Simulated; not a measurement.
# SnO (model cell, started as CsCl type), mode at q = (0, -0.5, -0.5) of 282.8i cm⁻¹, pattern of space group no. 51: energy from the parent against largest atomic shift, fitted and tested on a withheld row

System: SnO (model cell, started as CsCl type), mode at q = (0, -0.5, -0.5) of 282.8i cm⁻¹, pattern of space group no. 51, 2 Sn and 2 O in the cell. Cell as run: a = 3.081, b = 4.357, c = 4.357 Å, angles 90.0, 90.0, 90.0°, 4 atoms. From the study “What SnO (model cell, started as CsCl type) distorts into”.

Method: DFT PBEsol, scalar-relativistic, plane waves, PAW. Settings shared by all rows: cutoff 420 eV, Methfessel-Paxton occupations, smearing width 0.15 eV. Each path keeps the symmetry of its pattern, so a lower phase may lie along a pattern not tried. Spin-orbit coupling is left out, which can matter for the heavy elements here. The starting cell was built on a prototype and not taken from a measurement, so the phase need not exist.

Results; the value marked ? is withheld:

```tsv
largest atomic shift (Å)	energy from the parent (meV/atom)
0	0.00
0.04	-1.96
0.08	-7.36
0.14	?
0.22	-41.36
0.32	-65.22
0.45	-73.38
0.6	-19.07
```

What energy from the parent should the row at largest atomic shift = 0.14 Å hold? Fit a suitable law to the other rows.

**Law.** Measured from the parent, where it is zero, the energy is expanded in even powers of the amplitude, as for a mode whose two signs are alike. In symbols, E = c2 u² + c4 u⁴ + c6 u⁶, with energy from the parent in meV/atom.

**Fit.** Least squares on 6 rows gives c2 = -1015.58, c4 = 3954.96 and c6 = -3559.32.

```tsv
largest atomic shift (Å)	computed	fit	computed − fit
0.04	-1.96	-1.615	-0.345
0.08	-7.36	-6.339	-1.021
0.22	-41.36	-40.293	-1.067
0.32	-65.22	-66.346	1.126
0.45	-73.38	-73.033	-0.347
0.6	-19.07	-19.110	0.040
```

The quadratic term is negative, so the parent is unstable along this mode; the fit's minimum lies at u = 0.407 Å, 75.9 meV/atom down.

**Prediction.** At largest atomic shift = 0.14 Å the law predicts -18.413 meV/atom. The computed value is -20.21 meV/atom, 1.797 below the prediction (9.8 % of it). The row lies between fitted rows, so this is an interpolation. The miss is 2.3 times the rms residual of the fit, 0.784.

Wall times in the study that this comes from, which may hold more runs than are used here (PBEsol, SnO, cutoff 420 eV), all on 4 threads of Arm Neoverse V2, shared host:

| run | atoms | k-mesh | q-mesh | runs | wall time |
| --- | --- | --- | --- | --- | --- |
| SCF | 2 | 6×6×6 | – | 1 | 0.32 s |
| cell relaxation | 2 | 6×6×6 | – | 1 | 1.7 s |
| cell relaxation | 2 | 10×10×10 | – | 1 | 1.9 s |
| cell relaxation | 2 | 12×12×12 | – | 2 | 1.4 to 2.1 s each |
| DFPT phonons | 2 | 12×12×12 | – | 1 | 5.1 s |
| DFPT phonons | 2 | 12×12×12 | 4×4×4 | 1 | 2.5 min |
| SCF | 4 | 12×8×8 | – | 9 | 1.6 to 3.1 s each |

[Logs are printed without paths, hosts, clocks, repeated set-up lines and the standing remarks that a program may print on its own settings, such as how far it seeks lower states.]

[Hosts, paths, dates, database ids (printed as entryN), source tags and the programs' standing remarks are cut or masked in the printed files.]
